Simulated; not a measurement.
# KMgF3 (001), MgF2 faces on Pt(100): work function and capacitance

Aim: how a film of KMgF3 (001), MgF2 faces changes the work function of Pt(100), and how thick it looks to a field.

Method: plane-wave DFT, PBE, built-in PAW.

## 1. The starting structure

The cell holds 8 atoms: 8 Pt. Its edges and angles: a = 3.990 Å, b = 3.990 Å, c = 23.797 Å, α = 90.0°, β = 90.0°, γ = 90.0°. Vacuum lies along c.

## 2. The bare metal

The metal alone, strained to the film's lattice, gives the work function from which the change is counted. The dipole correction removes the false field that a one-sided slab makes across the periodic vacuum, so each face gets a flat vacuum level of its own.

input.yaml reads:

```yaml
crystal:
  lattice:
    - [3.99, 0.0, 0.0]
    - [0.0, 3.99, 0.0]
    - [0.0, 0.0, 23.7973278753]
  atoms:
    - { symbol: Pt, position: [0.0, 0.5, 0.3781937219] }
    - { symbol: Pt, position: [0.5, 0.0, 0.3781937219] }
    - { symbol: Pt, position: [0.0, 0.0, 0.4593979073] }
    - { symbol: Pt, position: [0.5, 0.5, 0.4593979073] }
    - { symbol: Pt, position: [0.0, 0.5, 0.5406020927] }
    - { symbol: Pt, position: [0.5, 0.0, 0.5406020927] }
    - { symbol: Pt, position: [0.0, 0.0, 0.6218062781] }
    - { symbol: Pt, position: [0.5, 0.5, 0.6218062781] }
kpoints:
  mp_grid: { grid: [8, 8, 1] }
hamiltonian:
  xc: pbe
scf:
  occupations: { method: fermi_dirac, width: 0.1 }
  convergence: { dr2_threshold: 1.0e-09 }
efield:
  axis: 3
  dipole_correction: true
  ramp_position: 0.97
  ramp_width: 0.06
relax:
  f_tol: 0.01
  max_steps: 90
  constraints: [{ sites: [0, 1, 2, 3] }]
output:
  write_potential: true
  write_density: true
  volumetric_format: npy
```

The run is started by

```bash
dft run input.yaml --threads 4 --pin off --max-ram 12288MiB --backend cpu --events-out ev --progress --plain --runs-dir out
```

Numbers of over 12 decimals in the logs are rounded to 6 here.

What it wrote:

```text
Engine: dft, aarch64-unknown-linux-gnu
Pseudopotentials: kind: paw
Pseudopotential: Pt, paw, valence charge 18, recommended cutoff 420 eV (normal), Pt.paw
Functional definition: PBE
  parameter kappa = 0.804
  parameter beta = 0.066725
  exchange = pbe_x(kappa = kappa, mu = beta*pi^2/3)
  correlation = pbe_c(beta = beta)
Crystal: 8 atoms, lattice volume = 378.856 Å³
Basis set: ecut = 420 eV, 7447 PW (Γ), exchange–correlation on 54×54×320 points (8 copies of the dense FFT grid, shifted against one another)
Bands: 87, of which v1, the nominal top of the filled ones, is band 72 counted from 1 (71 counted from 0)
Symmetry: 16 space group operations
k-points: 15 of 64
Non-local potential: Pt, projectors of the file, l = 0: 3, l = 1: 2, l = 2: 2, l = 3: 1
PAW form: soft (Blöchl's): semilocal exchange-correlation on the pseudo side does not see the compensation charge
PAW one-centre angular grid: Pt, 590 points (default); XC on 64 Gauss nodes
Initial density: superposition of atomic densities (neutral atoms: chi_scale 0, normalization atom), corrected by the library's trained network
Initial wavefunctions: pseudopotential atomic-orbital guess
Functional: x = pbe(κ = 0.804, μ = 0.219515), c = pbe(β = 0.066725)
SCF iter   1: F=—  HF=-100180.732559 eV  |F-HF|=—  |Δ(HF+E_count)|=         —  Δρ=7.23e-3  dr2=1.09e0  ethr=1.77e-3  p=0.000 e·Å  D=5.02e-14 V/Å  ΔV_dip=-0.00 eV  dr2_dipole=7.27e-8  V_vac-E_F(+/−)=5.16/5.16 eV  ⟨swp⟩=7.4  Hψ=5480  notcnv=0  defer=23
efield: sawtooth ramp at fractional position 0.9700 (set: `efield.ramp_position`, or a place that a band, a saddle search or an elastic batch's reference lends), width 0.0600; the density the first Hamiltonian is built on has a dipole p = 0.000 e·Å; the dipole correction subtracts the counter field D = 5.02e-14 V/Å, which shifts the + side's vacuum level by -0.00 eV against the − side's; the planar-averaged density in the ramp window peaks in size at 6.4e-6 e/Å³
preconditioner: auto → LDOS  [metal: Δε(μ)=0.018 eV  Ē_g=6.965 eV  σ=0.100 eV  W_gap=0.04  n_scr=88 (ndim 8)  ℏωp=17.1 eV  f_vac=0.609  D(μ)=14.30/eV (n_scr^D=122)  β→1.0]
SCF iter   2: F=—  HF=-100180.706638 eV  |F-HF|=—  |Δ(HF+E_count)|=   2.59e-2  Δρ=4.92e-3  dr2=1.65e-1  ethr=7.56e-4  p=0.000 e·Å  D=7.66e-5 V/Å  ΔV_dip=-0.00 eV  dr2_dipole=1.64e-6  V_vac-E_F(+/−)=5.61/5.61 eV  ⟨swp⟩=2.3  Hψ=1825  notcnv=0  defer=56
SCF iter   3: F=—  HF=-100180.692282 eV  |F-HF|=—  |Δ(HF+E_count)|=   1.44e-2  Δρ=1.76e-3  dr2=1.13e-1  ethr=1.15e-4  p=-0.000 e·Å  D=-8.23e-5 V/Å  ΔV_dip=0.00 eV  dr2_dipole=1.02e-6  V_vac-E_F(+/−)=5.51/5.51 eV  ⟨swp⟩=2.0  Hψ=1993  notcnv=0  defer=56
SCF iter   4: F=—  HF=-100180.684879 eV  |F-HF|=—  |Δ(HF+E_count)|=   7.40e-3  Δρ=6.39e-4  dr2=2.63e-3  ethr=7.83e-5  p=0.000 e·Å  D=1.47e-5 V/Å  ΔV_dip=-0.00 eV  dr2_dipole=8.39e-9  V_vac-E_F(+/−)=5.62/5.62 eV  ⟨swp⟩=2.2  Hψ=1612  notcnv=0  defer=56
SCF iter   5: F=—  HF=-100180.684944 eV  |F-HF|=—  |Δ(HF+E_count)|=   6.49e-5  Δρ=2.30e-4  dr2=1.68e-4  ethr=1.82e-6  p=-0.000 e·Å  D=-1.38e-5 V/Å  ΔV_dip=0.00 eV  dr2_dipole=4.07e-8  V_vac-E_F(+/−)=5.61/5.61 eV  ⟨swp⟩=2.6  Hψ=1997  notcnv=0  defer=56
SCF iter   6: F=—  HF=-100180.684988 eV  |F-HF|=—  |Δ(HF+E_count)|=   4.42e-5  Δρ=5.72e-5  dr2=2.92e-5  ethr=1.17e-7  p=-0.000 e·Å  D=-1.36e-6 V/Å  ΔV_dip=0.00 eV  dr2_dipole=5.07e-9  V_vac-E_F(+/−)=5.60/5.60 eV  ⟨swp⟩=2.1  Hψ=1868  notcnv=0  defer=56
SCF iter   7: F=—  HF=-100180.685059 eV  |F-HF|=—  |Δ(HF+E_count)|=   7.06e-5  Δρ=1.90e-5  dr2=1.14e-6  ethr=2.03e-8  p=-0.000 e·Å  D=-1.49e-6 V/Å  ΔV_dip=0.00 eV  dr2_dipole=3.41e-10  V_vac-E_F(+/−)=5.60/5.60 eV  ⟨swp⟩=2.4  Hψ=1910  notcnv=0  defer=56
SCF iter   8: F=—  HF=-100180.685634 eV  |F-HF|=—  |Δ(HF+E_count)|=   5.76e-4  Δρ=5.62e-6  dr2=2.95e-7  ethr=7.90e-10  p=-0.000 e·Å  D=-1.85e-7 V/Å  ΔV_dip=0.00 eV  dr2_dipole=8.57e-13  V_vac-E_F(+/−)=5.60/5.60 eV  ⟨swp⟩=2.9  Hψ=2351  notcnv=0  defer=56
SCF iter   9: F=—  HF=-100180.685634 eV  |F-HF|=—  |Δ(HF+E_count)|=   8.32e-9  Δρ=1.29e-6  dr2=9.39e-9  ethr=2.05e-10  p=0.000 e·Å  D=2.44e-7 V/Å  ΔV_dip=-0.00 eV  dr2_dipole=4.15e-11  V_vac-E_F(+/−)=5.60/5.60 eV  ⟨swp⟩=2.8  Hψ=2229  notcnv=0  defer=56
SCF iter  10: F=—  HF=-100180.685634 eV  |F-HF|=—  |Δ(HF+E_count)|=   6.96e-9  Δρ=5.06e-7  dr2=1.45e-9  ethr=1.00e-12  p=-0.000 e·Å  D=-5.11e-8 V/Å  ΔV_dip=0.00 eV  dr2_dipole=7.39e-13  V_vac-E_F(+/−)=5.60/5.60 eV  ⟨swp⟩=9.5  Hψ=8791  notcnv=0
SCF iter  11: F=-100180.685634 eV  HF=-100180.685634 eV  |F-HF|=2.91e-10  |Δ(HF+E_count)|=   5.50e-9  Δρ=1.85e-7  dr2=1.42e-10  ethr=1.00e-12  p=0.000 e·Å  D=7.12e-8 V/Å  ΔV_dip=-0.00 eV  dr2_dipole=1.59e-12  V_vac-E_F(+/−)=5.60/5.60 eV  ⟨swp⟩=8.3  Hψ=7629  notcnv=0
SCF 1 converged in 11 iterations: F = -100180.685634 eV  dr2 = 1.42e-10
  greatest PAW one-centre occupation: 1.000 electrons in one spin orbital (limit 2), on the Pt atom at site 3 (counted from 0), in its partial waves of l = 0
relax step   1: F+E_penalty+E_count = -100180.68563414 eV  Δ(F+E_penalty+E_count) = +0.000e0 eV  max|allowed force component| = 1.959e-1 eV/Å  Δτ_max = 0.0000 Å  (11 SCF iters, accepted)
Initial density: handed on by an earlier stage of this run
Initial wavefunctions: those handed on with the density
iter 1 solved again at ethr=8.13e-5 eV; its pass at ethr=3.10e-3 eV (dr2=1.17e-1 eV) is discarded
SCF iter   1: F=—  HF=-100180.686655 eV  |F-HF|=—  |Δ(HF+E_count)|=         —  Δρ=2.30e-3  dr2=1.17e-1  ethr=8.13e-5  p=0.000 e·Å  D=7.49e-8 V/Å  ΔV_dip=-0.00 eV  dr2_dipole=3.52e-2  V_vac-E_F(+/−)=5.59/5.59 eV  ⟨swp⟩=1.1  Hψ=3296  notcnv=0  defer=56
efield: sawtooth ramp at fractional position 0.9700 (set: `efield.ramp_position`, or a place that a band, a saddle search or an elastic batch's reference lends), width 0.0600; the density the first Hamiltonian is built on has a dipole p = 0.000 e·Å; the dipole correction subtracts the counter field D = 7.49e-8 V/Å, which shifts the + side's vacuum level by -0.00 eV against the − side's; the planar-averaged density in the ramp window peaks in size at 2.2e-6 e/Å³
preconditioner: auto → LDOS  [metal: Δε(μ)=0.013 eV  Ē_g=7.059 eV  σ=0.100 eV  W_gap=0.03  n_scr=88 (ndim 8)  ℏωp=17.1 eV  f_vac=0.610  D(μ)=14.18/eV (n_scr^D=122)  β→1.0]
SCF iter   2: F=—  HF=-100180.685083 eV  |F-HF|=—  |Δ(HF+E_count)|=   1.57e-3  Δρ=5.32e-4  dr2=3.05e-3  ethr=8.09e-5  p=-0.000 e·Å  D=-2.22e-4 V/Å  ΔV_dip=0.01 eV  dr2_dipole=3.61e-4  V_vac-E_F(+/−)=5.61/5.61 eV  ⟨swp⟩=1.5  Hψ=1300  notcnv=0  defer=56
[...]
SCF iter   8: F=—  HF=-100180.685074 eV  |F-HF|=—  |Δ(HF+E_count)|=   1.72e-7  Δρ=1.17e-6  dr2=6.61e-9  ethr=2.21e-10  p=0.001 e·Å  D=3.02e-4 V/Å  ΔV_dip=-0.01 eV  dr2_dipole=5.08e-10  V_vac-E_F(+/−)=5.60/5.61 eV  ⟨swp⟩=2.1  Hψ=1845  notcnv=0  defer=56
SCF iter   9: F=-100180.685074 eV  HF=-100180.685074 eV  |F-HF|=8.21e-9  |Δ(HF+E_count)|=   2.95e-8  Δρ=3.32e-7  dr2=6.42e-10  ethr=1.00e-12  p=0.001 e·Å  D=3.03e-4 V/Å  ΔV_dip=-0.01 eV  dr2_dipole=2.90e-12  V_vac-E_F(+/−)=5.60/5.61 eV  ⟨swp⟩=9.5  Hψ=8742  notcnv=0
SCF 2 converged in 9 iterations: F = -100180.685074 eV  dr2 = 6.42e-10
  greatest PAW one-centre occupation: 1.000 electrons in one spin orbital (limit 2), on the Pt atom at site 5 (counted from 0), in its partial waves of l = 0
relax step   2: F+E_penalty+E_count = -100180.68507433 eV  Δ(F+E_penalty+E_count) = +5.598e-4 eV  max|allowed force component| = 2.128e-1 eV/Å  Δτ_max = 0.0250 Å  (9 SCF iters, rejected (line search))
SCF iter   1: F=—  HF=-100180.688572 eV  |F-HF|=—  |Δ(HF+E_count)|=         —  Δρ=1.16e-3  dr2=2.91e-2  ethr=2.10e-4  p=0.001 e·Å  D=3.03e-4 V/Å  ΔV_dip=-0.01 eV  dr2_dipole=8.78e-3  V_vac-E_F(+/−)=5.60/5.61 eV  ⟨swp⟩=2.0  Hψ=2032  notcnv=0  defer=56
efield: sawtooth ramp at fractional position 0.9700 (set: `efield.ramp_position`, or a place that a band, a saddle search or an elastic batch's reference lends), width 0.0600; the density the first Hamiltonian is built on has a dipole p = 0.001 e·Å; the dipole correction subtracts the counter field D = 3.03e-4 V/Å, which shifts the + side's vacuum level by -0.01 eV against the − side's; the planar-averaged density in the ramp window peaks in size at 1.6e-6 e/Å³
preconditioner: auto → LDOS  [metal: Δε(μ)=0.038 eV  Ē_g=7.073 eV  σ=0.100 eV  W_gap=0.09  n_scr=88 (ndim 8)  ℏωp=17.1 eV  f_vac=0.610  D(μ)=14.24/eV (n_scr^D=122)  β→1.0]
SCF iter   2: F=—  HF=-100180.688235 eV  |F-HF|=—  |Δ(HF+E_count)|=   3.37e-4  Δρ=2.60e-4  dr2=7.45e-4  ethr=2.02e-5  p=0.001 e·Å  D=4.66e-4 V/Å  ΔV_dip=-0.01 eV  dr2_dipole=1.07e-4  V_vac-E_F(+/−)=5.59/5.60 eV  ⟨swp⟩=1.3  Hψ=1524  notcnv=0  defer=56
SCF iter   3: F=—  HF=-100180.688218 eV  |F-HF|=—  |Δ(HF+E_count)|=   1.73e-5  Δρ=2.27e-4  dr2=6.53e-4  ethr=5.17e-7  p=-0.000 e·Å  D=-1.57e-4 V/Å  ΔV_dip=0.00 eV  dr2_dipole=1.72e-6  V_vac-E_F(+/−)=5.61/5.60 eV  ⟨swp⟩=3.0  Hψ=2553  notcnv=0  defer=56
SCF iter   4: F=—  HF=-100180.688097 eV  |F-HF|=—  |Δ(HF+E_count)|=   1.21e-4  Δρ=6.30e-5  dr2=5.37e-5  ethr=4.54e-7  p=0.000 e·Å  D=1.63e-4 V/Å  ΔV_dip=-0.00 eV  dr2_dipole=8.35e-9  V_vac-E_F(+/−)=5.60/5.60 eV  ⟨swp⟩=2.0  Hψ=1846  notcnv=0  defer=56
SCF iter   5: F=—  HF=-100180.688156 eV  |F-HF|=—  |Δ(HF+E_count)|=   5.87e-5  Δρ=2.97e-5  dr2=1.67e-5  ethr=3.73e-8  p=0.000 e·Å  D=1.49e-4 V/Å  ΔV_dip=-0.00 eV  dr2_dipole=6.68e-8  V_vac-E_F(+/−)=5.60/5.60 eV  ⟨swp⟩=2.0  Hψ=1803  notcnv=0  defer=56
SCF iter   6: F=—  HF=-100180.688190 eV  |F-HF|=—  |Δ(HF+E_count)|=   3.44e-5  Δρ=1.08e-5  dr2=1.24e-6  ethr=1.16e-8  p=0.000 e·Å  D=1.51e-4 V/Å  ΔV_dip=-0.00 eV  dr2_dipole=5.59e-8  V_vac-E_F(+/−)=5.60/5.60 eV  ⟨swp⟩=1.5  Hψ=1280  notcnv=0  defer=56
SCF iter   7: F=—  HF=-100180.688734 eV  |F-HF|=—  |Δ(HF+E_count)|=   5.44e-4  Δρ=2.55e-6  dr2=6.13e-8  ethr=8.61e-10  p=0.000 e·Å  D=1.56e-4 V/Å  ΔV_dip=-0.00 eV  dr2_dipole=8.88e-11  V_vac-E_F(+/−)=5.60/5.60 eV  ⟨swp⟩=1.9  Hψ=1741  notcnv=0  defer=56
SCF iter   8: F=—  HF=-100180.688734 eV  |F-HF|=—  |Δ(HF+E_count)|=   5.29e-8  Δρ=6.69e-7  dr2=3.09e-9  ethr=4.25e-11  p=0.000 e·Å  D=1.54e-4 V/Å  ΔV_dip=-0.00 eV  dr2_dipole=4.28e-11  V_vac-E_F(+/−)=5.60/5.60 eV  ⟨swp⟩=2.1  Hψ=1860  notcnv=0  defer=56
SCF iter   9: F=-100180.688734 eV  HF=-100180.688734 eV  |F-HF|=4.23e-9  |Δ(HF+E_count)|=   8.72e-9  Δρ=2.53e-7  dr2=3.50e-10  ethr=1.00e-12  p=0.000 e·Å  D=1.54e-4 V/Å  ΔV_dip=-0.00 eV  dr2_dipole=1.75e-13  V_vac-E_F(+/−)=5.60/5.60 eV  ⟨swp⟩=9.0  Hψ=8475  notcnv=0
SCF 3 converged in 9 iterations: F = -100180.688734 eV  dr2 = 3.50e-10
relax step   3: F+E_penalty+E_count = -100180.68873406 eV  Δ(F+E_penalty+E_count) = -3.100e-3 eV  max|allowed force component| = 4.145e-3 eV/Å  Δτ_max = 0.0122 Å  (9 SCF iters, accepted)
NSCF: frozen V_eff on 15 k-points
the search or the solves at the SCF's close seem to have found levels that the self-consistency loop had missed (the run counts 1). By its estimate they hold under 1e-12 electrons; where the run keeps them, the occupations were computed again with them
WARN: The output density's exchange-correlation potential varies sharply where the density is thin. Do not read a vacuum level from v_tot or v_xc, or from such a field of the output density. On a cell that repeats whose density bears no net charge and no dipole along the vacuum's axis use v_es (v_loc + v_h of the components); under efield.dipole_correction with no amplitude use v_es + v_field, which holds any externa [...]
SCF converged after 9 iterations
Free energy (F): -100180.688734 eV
Harris-Foulkes:  -100180.688734 eV  (|F-HF|=4.23e-9)
Internal energy: -100180.233165 eV  (E = F + TS)
E sigma→0 (E₀):  -100180.460949 eV
Entropy (-TS):   -0.455570 eV (-56.946 meV/atom)
Fermi energy:    3.589197 eV
Dipole field:    D = 0.000154 V/Å  (p = 0.000323 e·Å, saw-weighted, corrected)
Work function:   Φ+ = 5.5993 eV   Φ− = 5.6030 eV
Levels:          The Fermi level and band energies are counted from a zero that moves with the ramp; work functions are not
--- Per-component energies (eV) ---
  E_band       = -3809.891032
  E_kinetic    = 5090.246899
  E_local      = -229029.925972  (includes V_loc(G=0)·N_el)
  E_nonlocal   = 1602.464218
  E_hartree    = 111623.810322
  E_xc         = -2086.098647
  E_vxc        = -2411.301192  (∫ρ·V_xc dr)
  E_paw        = -75632.669947  (= ΣΔE_a)
  E_vpaw       = -2308.998683  (= ΣTr[D̂ρ^β])
  E_aug_tail   = 0.001592  (compensation charges beyond the density's cutoff)
  E_efield     = 0.000000  (sawtooth field / dipole correction)
  E_vefield    = -0.000033  (∫n·V_field dr)
  E_ewald      = 88251.938369
  E_smearing   = -0.455570  (= −TS)
  E_closure    = -0.000000  (closes the sum)
  Σ components = -100180.688734   (vs F -100180.688734, Δ=0.00e0)
--- Forces (eV/Å), atoms counted from 1 ---
  atom   1  Pt     0.00000000    -0.00000000     0.11815865
  atom   2  Pt     0.00000000     0.00000000     0.11815865
  atom   3  Pt     0.00000000    -0.00000000    -0.11953554
  atom   4  Pt     0.00000000     0.00000000    -0.11953554
  atom   5  Pt    -0.00000000     0.00000000    -0.00276941
  atom   6  Pt    -0.00000000     0.00000000    -0.00276941
  atom   7  Pt    -0.00000000     0.00000000     0.00414506
  atom   8  Pt    -0.00000000    -0.00000000     0.00414506
  max |Σ_I F_I| component: 2.46e-6 eV/Å
--- Band table (eV; the first three rows and the last of 15) ---
  k-point 0: bands = [... 68 lower, 3.6783, 3.8284, 3.8284, 3.8943, 3.9124, 4.0433, 4.4599, 4.4890, ... 11 higher]
  k-point 1: bands = [... 68 lower, 3.4310, 3.5260, 3.5859, 3.6720, 3.8205, 4.0667, 4.2361, 4.6438, ... 11 higher]
  k-point 2: bands = [... 68 lower, 3.0836, 3.1289, 3.1633, 3.4626, 3.7833, 3.8003, 3.9009, 4.0534, ... 11 higher]
  k-point 14: bands = [... 68 lower, 3.5780, 3.5780, 3.5813, 3.5813, 4.6961, 4.6961, 4.6992, 4.6992, ... 11 higher]
--- Relaxed structure (3 steps of the walk, 2 accepted, 0 SCFs on fresh bases) ---
  F+E_penalty+E_count = -100180.68873406 eV   max|allowed force component| = 4.145e-3 eV/Å
  atoms:
    - { symbol: Pt, position: [0.0, 0.5, 0.3781937219] }
    - { symbol: Pt, position: [0.5, 0.0, 0.3781937219] }
    - { symbol: Pt, position: [0.0, 0.0, 0.459398] }
    - { symbol: Pt, position: [0.5, 0.5, 0.459398] }
    - { symbol: Pt, position: [0, 0.5, 0.541116] }
    - { symbol: Pt, position: [0.5, 0, 0.541116] }
    - { symbol: Pt, position: [0, 0, 0.621539] }
    - { symbol: Pt, position: [0.5, 0.5, 0.621539] }
```

The job ended after 38 s (4 threads of Arm Neoverse V1, shared host; peak memory 1 GiB).

Relaxation path:

| step | energy less that of the first step (eV) | largest force component (eV/Å) |
| --- | --- | --- |
| 1 | 0.0000 | 0.1959 |
| 2 | 0.0006 | 0.2128 |
| 3 | -0.0031 | 0.0041 |

Relaxation step 2 was tried and not accepted.

The run keeps the 16 symmetry operations that it works with, so distortions that break them were not tested.

The atoms that moved most (Å):

| atom | dx | dy | dz | length |
| --- | --- | --- | --- | --- |
| Pt6 | 0.000 | 0.000 | 0.012 | 0.012 |
| Pt5 | 0.000 | 0.000 | 0.012 | 0.012 |
| Pt8 | 0.000 | 0.000 | -0.006 | 0.006 |
| Pt7 | 0.000 | 0.000 | -0.006 | 0.006 |

This step gave:

* energy at zero smearing: -100180.4609 eV
* work function, upper face: 5.599 eV
* dipole along the normal: 3.23e-4 e·Å

Running mean over 1.932 and then 3.99 Å of the planar mean; the ramp of the sawtooth is left out. Table of electron's electrostatic potential energy less the Fermi level by z:

z (Å), electron's electrostatic potential energy less the Fermi level (eV) and a bar from the least value:
```
        3        5.6 ##############################
        4        5.6 ##############################
        5        5.5 ##############################
        6        4.7 ############################
        7        1.3 #######################
        8       -2.9 ###############
        9       -7.2 ########
       10      -10.7 ##
       11      -11.7 
       12      -11.8 
       13      -11.7 
       14      -10.2 ###
       15       -6.4 #########
       16       -2.1 #################
       17        2.2 ########################
       18        5.1 #############################
       19        5.6 ##############################
       20        5.6 ##############################
```

The relaxation took 3 steps and lowered the energy by 0.0031 eV; the largest force on the free atoms ends at 0.0041 eV/Å.

The work function of the upper face is 5.60 eV.

(Part 1 of 5 ends here.)

[Logs are printed without paths, hosts, clocks, repeated set-up lines and the standing remarks that a program may print on its own settings, such as how far it seeks lower states.]

[Hosts, paths, dates, database ids (printed as entryN), source tags and the programs' standing remarks are cut or masked in the printed files.]

[Maps of the electrostatic potential energy from the program leave out the sawtooth potential of an applied field or a dipole correction, so their vacuum need not be flat; planar profiles and work functions include it.]
